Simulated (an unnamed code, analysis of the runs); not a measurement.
# From contact to tunnelling in a linear Bi chain, part 2 of 3

How fast does the current decay across a gap in a linear Bi chain?

unnamed code; DFT PBE, plane waves, PAW; relaxation of a chain's period (the session's first sound run).

So far, conductance of the junction (G₀): step 4 (transmission, stretch of the bond -0.2 Å) 2.92; step 5 (stretch of the bond 0.3 Å) 2.78.

### 6. Landauer integrals

This step: Landauer integrals over the computed T(E), interpolated linearly between its energies (analysis of the runs above).

Conductance and thermopower are moments of T(E) over the thermal window; sliding the window along E stands for a gate that leaves T(E) rigid.

This step gave:

```
conductance at 300 K, interpolated from T(E) : 2.781 G₀
thermopower at 300 K                         : -0.3431 μV/K
Lorenz number over L0                        : 0.9981
```

T(E) held rigid; rough near sharp steps of T(E). Table of conductance at 300 K by shift of the leads' level:

shift of the leads' level (eV), conductance at 300 K (G₀) and a bar from the least value:
```
    -1.65       0.95 
    -1.55       1.02 #
    -1.45       1.44 ########
    -1.40       1.67 ############
    -1.30       1.97 #################
    -1.20       2.17 ####################
    -1.10       2.32 ######################
    -1.05       2.38 #######################
    -0.95       2.46 #########################
    -0.85       2.50 #########################
    -0.75       2.53 ##########################
    -0.65       2.56 ##########################
    -0.60       2.58 ###########################
    -0.50       2.61 ###########################
    -0.40       2.65 ############################
    -0.30       2.70 ############################
    -0.20       2.73 #############################
    -0.15       2.75 #############################
    -0.05       2.77 ##############################
     0.05       2.79 ##############################
     0.15       2.79 ##############################
     0.20       2.79 ##############################
     0.30       2.78 ##############################
     0.40       2.77 ##############################
     0.50       2.76 #############################
     0.60       2.75 #############################
     0.65       2.74 #############################
     0.75       2.74 #############################
     0.85       2.73 #############################
     0.95       2.73 #############################
     1.05       2.72 #############################
     1.10       2.72 #############################
     1.20       2.71 #############################
     1.30       2.69 ############################
     1.40       2.66 ############################
     1.45       2.64 ###########################
     1.55       2.57 ##########################
     1.65       2.47 #########################
```

T(E) held rigid; rough near sharp steps of T(E). Table of thermopower at 300 K by shift of the leads' level:

```
shift of the leads' level (eV)  thermopower at 300 K (μV/K)
                         -1.65                        -1.27
                         -1.55                        -16.5
                         -1.40                        -17.3
                         -1.30                        -8.85
                         -1.20                        -5.86
                         -1.10                        -3.94
                         -0.95                        -1.80
                         -0.85                        -1.06
                         -0.75                       -0.803
                         -0.65                       -0.865
                         -0.50                        -1.12
                         -0.40                        -1.18
                         -0.30                        -1.10
                         -0.15                       -0.764
                         -0.05                       -0.482
                          0.05                       -0.211
                          0.15                       0.0178
                          0.30                        0.248
                          0.40                        0.315
                          0.50                        0.314
                          0.65                        0.224
                          0.75                        0.148
                          0.85                       0.0946
                          0.95                       0.0919
                          1.10                        0.220
                          1.20                        0.410
                          1.30                        0.696
                          1.40                         1.11
                          1.55                         2.20
                          1.65                         4.08
```

The two levels move by half the bias each and T(E) is held rigid. Current from the zero-bias T(E) against bias:

```
bias (V)  current from the zero-bias T(E) (μA)
   0.000                                     0
   0.100                                  21.5
   0.200                                  43.1
   0.300                                  64.6
   0.400                                  86.0
   0.500                                   107
   0.600                                   129
   0.700                                   150
   0.800                                   171
   0.900                                   192
   1.000                                   213
   1.100                                   233
   1.200                                   254
   1.300                                   275
   1.400                                   295
   1.500                                   316
   1.600                                   336
   1.700                                   356
   1.800                                   377
   1.900                                   397
   2.000                                   417
```

By hand, Mott's formula: S = −(π²k²T/3e) d ln T/dE, and π²k²T/3e = 7.33 μV/K × eV at 300 K. The computed T is 2.77 at -0.075 eV and 2.79 at +0.065 eV, so d ln T/dE ≈ 0.0484 per eV and S ≈ -0.355 μV/K, against -0.343 from the integrals.

The thermopower is -0.343 μV/K. The Lorenz ratio is 1.00, where the Wiedemann-Franz law gives 1. Moving the level by up to 0.1 eV either way gives -0.62 to -0.090 μV/K.

### 7. Transmission between the leads, stretch of the bond 0.7 Å

This step: DFT PBE, plane waves, PAW; transmission of a junction in a chain (unnamed code).

The bond is now opened by 0.7 Å, the other bonds kept.

The cell differs from the one that the last finished run ended in (c 34.561 → 34.961 Å).

File input.yaml:

```yaml
crystal:
  lattice:
    - [7.5, 0.0, 0.0]
    - [0.0, 7.5, 0.0]
    - [0.0, 0.0, 34.9608874262]
  atoms:
    - { symbol: Bi, position: [0.5, 0.5, 0.0] }
    - { symbol: Bi, position: [0.5, 0.5, 0.081664802] }
    - { symbol: Bi, position: [0.5, 0.5, 0.163329604] }
    - { symbol: Bi, position: [0.5, 0.5, 0.244994406] }
    - { symbol: Bi, position: [0.5, 0.5, 0.326659208] }
    - { symbol: Bi, position: [0.5, 0.5, 0.40832401] }
    - { symbol: Bi, position: [0.5, 0.5, 0.510011188] }
    - { symbol: Bi, position: [0.5, 0.5, 0.59167599] }
    - { symbol: Bi, position: [0.5, 0.5, 0.673340792] }
    - { symbol: Bi, position: [0.5, 0.5, 0.755005594] }
    - { symbol: Bi, position: [0.5, 0.5, 0.836670396] }
    - { symbol: Bi, position: [0.5, 0.5, 0.918335198] }
kpoints:
  mp_grid: { grid: [1, 1, 4] }
scf:
  occupations: { method: fermi_dirac, width: 0.05 }
hamiltonian:
  xc: pbe
output:
  transmission:
    e_range: [-2, 2]
    de: 0.035
    kmesh: [1, 1]
    reduced_basis: true
    leads: [[11, 0]]
  dos: { projected: true, e_range: [-4, 3] }
  write_potential: true
  write_density: true
  volumetric_format: npy
```

The run is started by

```
$ dft run input.yaml --threads 4 --pin off --max-ram 8192MiB --backend cpu --events-out ev --progress --plain --runs-dir out
```

It took 36 s on 4 threads of Intel Xeon Platinum 8488C (Sapphire Rapids), shared host; peak memory 3.3 GiB.

The conductance is 1.96 G₀, with 3 channels a spin open in the lead. The conductance is 0.70 times that of the last run that gave one. The lead's Hamiltonian steps by 21.3 meV, which the program lets pass, though it counts in the error estimate.

### 8. Transmission, stretch of the bond 1.2 Å

The bond is now opened by 1.2 Å, the other bonds kept.

The cell differs from the one that the last finished run ended in (c 34.961 → 35.461 Å).

input.yaml, the sections that differ from step 7:

```yaml
crystal:
  lattice:
    - [7.5, 0.0, 0.0]
    - [0.0, 7.5, 0.0]
    - [0.0, 0.0, 35.4608874262]
  atoms:
    - { symbol: Bi, position: [0.5, 0.5, 0.0] }
    - { symbol: Bi, position: [0.5, 0.5, 0.080513325] }
    - { symbol: Bi, position: [0.5, 0.5, 0.16102665] }
    - { symbol: Bi, position: [0.5, 0.5, 0.241539975] }
    - { symbol: Bi, position: [0.5, 0.5, 0.3220533] }
    - { symbol: Bi, position: [0.5, 0.5, 0.402566625] }
    - { symbol: Bi, position: [0.5, 0.5, 0.51692005] }
    - { symbol: Bi, position: [0.5, 0.5, 0.597433375] }
    - { symbol: Bi, position: [0.5, 0.5, 0.6779467] }
    - { symbol: Bi, position: [0.5, 0.5, 0.758460025] }
    - { symbol: Bi, position: [0.5, 0.5, 0.83897335] }
    - { symbol: Bi, position: [0.5, 0.5, 0.919486675] }
# kpoints, scf, hamiltonian, output: as in step 7
```

Elapsed: 36 s, on 4 threads; peak memory 3.3 GiB; 2.2 min of CPU time.

The transmission, one spin by energy, zero at the Fermi level:

energy (eV), transmission, one spin and a bar from the least value:
```
    -2.00      0.280 
    -1.90      0.293 #
    -1.79      0.305 #
    -1.69      0.317 ##
    -1.58      0.329 ##
    -1.48      0.350 ###
    -1.37      0.388 #####
    -1.23      0.433 #######
    -1.12      0.473 #########
    -1.02      0.516 ##########
    -0.92      0.555 ############
    -0.81      0.587 ##############
    -0.70      0.613 ###############
    -0.60      0.641 ################
    -0.49      0.675 ##################
    -0.39      0.719 ####################
    -0.28      0.773 ######################
    -0.18      0.831 #########################
    -0.07      0.886 ###########################
    -0.01      0.916 ############################
     0.07      0.937 #############################
     0.17      0.953 ##############################
     0.20      0.954 ##############################
     0.28      0.952 ##############################
     0.38      0.943 #############################
     0.48      0.932 #############################
     0.59      0.925 #############################
     0.69      0.924 #############################
     0.80      0.927 #############################
     0.91      0.934 #############################
     1.01      0.940 #############################
     1.11      0.941 #############################
     1.22      0.932 #############################
     1.36      0.903 ############################
     1.47      0.868 ##########################
     1.57      0.826 ########################
     1.68      0.775 ######################
     1.78      0.709 ###################
     1.89      0.591 ##############
     1.99      0.594 ##############
```

The conductance is 0.916 G₀, with 3 channels a spin open in the lead. The conductance is 0.47 times that of the last run that gave one. The lead's Hamiltonian steps by 19.2 meV, which the program lets pass, though it counts in the error estimate.

### 9. The open system, stretch of the bond 1.8 Å

The bond is now opened by 1.8 Å, the other bonds kept.

The cell differs from the one that the last finished run ended in (c 35.461 → 36.061 Å).

File input.yaml:

```yaml
crystal:
  lattice:
    - [7.5, 0.0, 0.0]
    - [0.0, 7.5, 0.0]
    - [0.0, 0.0, 36.0608874262]
  atoms:
    - { symbol: Bi, position: [0.5, 0.5, 0.0] }
    - { symbol: Bi, position: [0.5, 0.5, 0.079173702] }
    - { symbol: Bi, position: [0.5, 0.5, 0.158347404] }
    - { symbol: Bi, position: [0.5, 0.5, 0.237521106] }
    - { symbol: Bi, position: [0.5, 0.5, 0.316694808] }
    - { symbol: Bi, position: [0.5, 0.5, 0.39586851] }
    - { symbol: Bi, position: [0.5, 0.5, 0.524957788] }
    - { symbol: Bi, position: [0.5, 0.5, 0.60413149] }
    - { symbol: Bi, position: [0.5, 0.5, 0.683305192] }
    - { symbol: Bi, position: [0.5, 0.5, 0.762478894] }
    - { symbol: Bi, position: [0.5, 0.5, 0.841652596] }
    - { symbol: Bi, position: [0.5, 0.5, 0.920826298] }
kpoints:
  mp_grid: { grid: [1, 1, 4] }
scf:
  occupations: { method: fermi_dirac, width: 0.05 }
hamiltonian:
  xc: pbe
output:
  transmission:
    e_range: [-2, 2]
    de: 0.035
    kmesh: [1, 1]
    reduced_basis: true
    leads: [[11, 0]]
  dos: { projected: true, e_range: [-4, 3] }
  write_potential: true
  write_density: true
  volumetric_format: npy
  elf: true
```

The job ended after 39 s (4 threads; peak memory 3.4 GiB).

Table of transmission, one spin by energy, zero at the Fermi level:

energy (eV), transmission, one spin and a bar from the least value:
```
   -2.000      0.070 
   -1.790      0.080 #
   -1.615      0.089 ##
   -1.405      0.104 ###
   -1.195      0.125 #####
   -0.985      0.148 #######
   -0.810      0.168 #########
   -0.600      0.193 ############
   -0.390      0.222 ###############
   -0.215      0.253 #################
   -0.005      0.290 #####################
    0.205      0.313 #######################
    0.415      0.325 ########################
    0.590      0.334 #########################
    0.800      0.350 ###########################
    1.010      0.368 ############################
    1.185      0.380 ##############################
    1.360      0.384 ##############################
    1.395      0.384 ##############################
    1.605      0.379 #############################
    1.815      0.361 ############################
```

The conductance is 0.290 G₀, with 3 channels a spin open in the lead. The conductance is 0.32 times that of the last run that gave one. The lead's Hamiltonian steps by 8.3 meV, which the program lets pass, though it counts in the error estimate.

### 10. Landauer integrals

This step: Landauer integrals over the computed T(E), interpolated linearly between its energies (analysis of the runs above).

This step gave:

| Property | Result |
| --- | --- |
| conductance at 300 K, interpolated from T(E) | 0.2903 G₀ |
| thermopower at 300 K | -3.692 μV/K |
| Lorenz number over L0 | 0.9950 |

T(E) held rigid; rough near sharp steps of T(E). The conductance at 300 K by shift of the leads' level:

shift of the leads' level (eV), conductance at 300 K (G₀) and a bar from the least value:
```
    -1.65      0.088 
    -1.55      0.093 #
    -1.45      0.100 #
    -1.40      0.105 ##
    -1.30      0.114 ###
    -1.20      0.124 ####
    -1.10      0.135 #####
    -1.05      0.141 #####
    -0.95      0.153 #######
    -0.85      0.164 ########
    -0.75      0.175 #########
    -0.65      0.187 ##########
    -0.60      0.193 ###########
    -0.50      0.206 ############
    -0.40      0.221 ##############
    -0.30      0.238 ###############
    -0.20      0.256 #################
    -0.15      0.265 ##################
    -0.05      0.283 ####################
     0.05      0.297 #####################
     0.15      0.308 ######################
     0.20      0.313 #######################
     0.30      0.319 #######################
     0.40      0.324 ########################
     0.50      0.329 ########################
     0.60      0.335 #########################
     0.65      0.339 #########################
     0.75      0.346 ##########################
     0.85      0.354 ###########################
     0.95      0.363 ############################
     1.05      0.371 #############################
     1.10      0.375 #############################
     1.20      0.380 ##############################
     1.30      0.384 ##############################
     1.40      0.384 ##############################
     1.45      0.384 ##############################
     1.55      0.381 ##############################
     1.65      0.376 #############################
```

T(E) held rigid; rough near sharp steps of T(E). Thermopower at 300 K against shift of the leads' level:

```csv
shift of the leads' level (eV),thermopower at 300 K (μV/K)
-1.65,-4.30
-1.55,-4.70
-1.40,-6.52
-1.30,-6.17
-1.20,-6.12
-1.10,-6.12
-0.95,-5.58
-0.85,-5.05
-0.75,-4.71
-0.65,-4.67
-0.50,-5.03
-0.40,-5.31
-0.30,-5.43
-0.15,-4.97
-0.05,-4.18
0.05,-3.18
0.15,-2.23
0.30,-1.32
0.40,-1.13
0.50,-1.19
0.65,-1.49
0.75,-1.69
0.85,-1.78
0.95,-1.72
1.10,-1.30
1.20,-0.853
1.30,-0.355
1.40,0.114
1.55,0.709
1.65,1.18
```

The two levels move by half the bias each and T(E) is held rigid. Current from the zero-bias T(E) against bias:

```csv
bias (V),current from the zero-bias T(E) (μA)
0.000,0
0.100,2.25
0.200,4.49
0.300,6.72
0.400,8.93
0.500,11.1
0.600,13.3
0.700,15.4
0.800,17.6
0.900,19.7
1.000,21.8
1.100,23.8
1.200,25.9
1.300,27.9
1.400,29.9
1.500,32.0
1.600,34.0
1.700,36.0
1.800,38.0
1.900,40.0
2.000,42.0
```

The thermopower is -3.69 μV/K. The Lorenz ratio is 0.99, where the Wiedemann-Franz law gives 1. Moving the level by up to 0.1 eV either way gives -4.6 to -2.7 μV/K.

### 11. Transmission, stretch of the bond 2.5 Å

This step: DFT PBE, plane waves, PAW; transmission of a junction in a chain (unnamed code).

The bond is now opened by 2.5 Å, the other bonds kept.

The cell differs from the one that the last finished run ended in (c 36.061 → 36.761 Å).

File input.yaml:

```yaml
crystal:
  lattice:
    - [7.5, 0.0, 0.0]
    - [0.0, 7.5, 0.0]
    - [0.0, 0.0, 36.7608874262]
  atoms:
    - { symbol: Bi, position: [0.5, 0.5, 0.0] }
    - { symbol: Bi, position: [0.5, 0.5, 0.077666078] }
    - { symbol: Bi, position: [0.5, 0.5, 0.155332156] }
    - { symbol: Bi, position: [0.5, 0.5, 0.232998234] }
    - { symbol: Bi, position: [0.5, 0.5, 0.310664312] }
    - { symbol: Bi, position: [0.5, 0.5, 0.38833039] }
    - { symbol: Bi, position: [0.5, 0.5, 0.534003532] }
    - { symbol: Bi, position: [0.5, 0.5, 0.61166961] }
    - { symbol: Bi, position: [0.5, 0.5, 0.689335688] }
    - { symbol: Bi, position: [0.5, 0.5, 0.767001766] }
    - { symbol: Bi, position: [0.5, 0.5, 0.844667844] }
    - { symbol: Bi, position: [0.5, 0.5, 0.922333922] }
kpoints:
  mp_grid: { grid: [1, 1, 4] }
scf:
  occupations: { method: fermi_dirac, width: 0.05 }
hamiltonian:
  xc: pbe
output:
  transmission:
    e_range: [-2, 2]
    de: 0.035
    kmesh: [1, 1]
    reduced_basis: true
    leads: [[11, 0]]
  dos: { projected: true, e_range: [-4, 3] }
  write_potential: true
  write_density: true
  volumetric_format: npy
```

The job ended after 36 s (4 threads; peak memory 3.4 GiB; 2.1 min of CPU time).

The conductance is 0.0671 G₀, with 3 channels a spin open in the lead. The conductance is 0.23 times that of the last run that gave one. The lead's Hamiltonian steps by 3.2 meV, which the program lets pass, though it counts in the error estimate.

### 12. The open system, stretch of the bond 3.3 Å

The bond is now opened by 3.3 Å, the other bonds kept.

The cell differs from the one that the last finished run ended in (c 36.761 → 37.561 Å).

input.yaml, the sections that differ from step 11:

```yaml
crystal:
  lattice:
    - [7.5, 0.0, 0.0]
    - [0.0, 7.5, 0.0]
    - [0.0, 0.0, 37.5608874262]
  atoms:
    - { symbol: Bi, position: [0.5, 0.5, 0.0] }
    - { symbol: Bi, position: [0.5, 0.5, 0.076011888] }
    - { symbol: Bi, position: [0.5, 0.5, 0.152023775] }
    - { symbol: Bi, position: [0.5, 0.5, 0.228035663] }
    - { symbol: Bi, position: [0.5, 0.5, 0.30404755] }
    - { symbol: Bi, position: [0.5, 0.5, 0.380059438] }
    - { symbol: Bi, position: [0.5, 0.5, 0.543928675] }
    - { symbol: Bi, position: [0.5, 0.5, 0.619940562] }
    - { symbol: Bi, position: [0.5, 0.5, 0.69595245] }
    - { symbol: Bi, position: [0.5, 0.5, 0.771964337] }
    - { symbol: Bi, position: [0.5, 0.5, 0.847976225] }
    - { symbol: Bi, position: [0.5, 0.5, 0.923988112] }
# kpoints, scf, hamiltonian, output: as in step 11
```

The job ended after 41 s (4 threads; peak memory 3.5 GiB).

Table of transmission, one spin by energy, zero at the Fermi level:

energy (eV), transmission, one spin and a bar:
```
    -2.00     0.0016 
    -1.90     0.0017 
    -1.79     0.0019 
    -1.69     0.0021 
    -1.58     0.0024 
    -1.48     0.0026 #
    -1.37     0.0030 #
    -1.23     0.0034 #
    -1.12     0.0039 #
    -1.02     0.0043 #
    -0.92     0.0048 ##
    -0.81     0.0054 ##
    -0.70     0.0060 ##
    -0.60     0.0066 ##
    -0.49     0.0074 ###
    -0.39     0.0082 ###
    -0.28     0.0091 ####
    -0.18     0.0102 ####
    -0.07     0.0113 #####
    -0.01     0.0121 #####
     0.07     0.0128 #####
     0.17     0.0140 ######
     0.28     0.0152 ######
     0.38     0.0165 #######
     0.48     0.0179 ########
     0.59     0.0194 ########
     0.69     0.0211 #########
     0.80     0.0230 ##########
     0.91     0.0251 ###########
     1.01     0.0274 ############
     1.11     0.0300 #############
     1.22     0.0327 ###############
     1.36     0.0367 ################
     1.47     0.0401 ##################
     1.57     0.0439 ####################
     1.68     0.0482 ######################
     1.78     0.0530 ########################
     1.89     0.0584 ###########################
     1.99     0.0657 ##############################
```

The conductance is 0.0121 G₀, with 3 channels a spin open in the lead. The conductance is 0.18 times that of the last run that gave one. The lead's Hamiltonian steps by 2.0 meV, which the program lets pass, though it counts in the error estimate.

[end of part 2 of 3]

[Logs are printed without paths, hosts, clocks, repeated set-up lines and the standing remarks that a program may print on its own settings, such as how far it seeks lower states.]

[Hosts, paths, dates, database ids (printed as entryN), source tags and the programs' standing remarks are cut or masked in the printed files.]
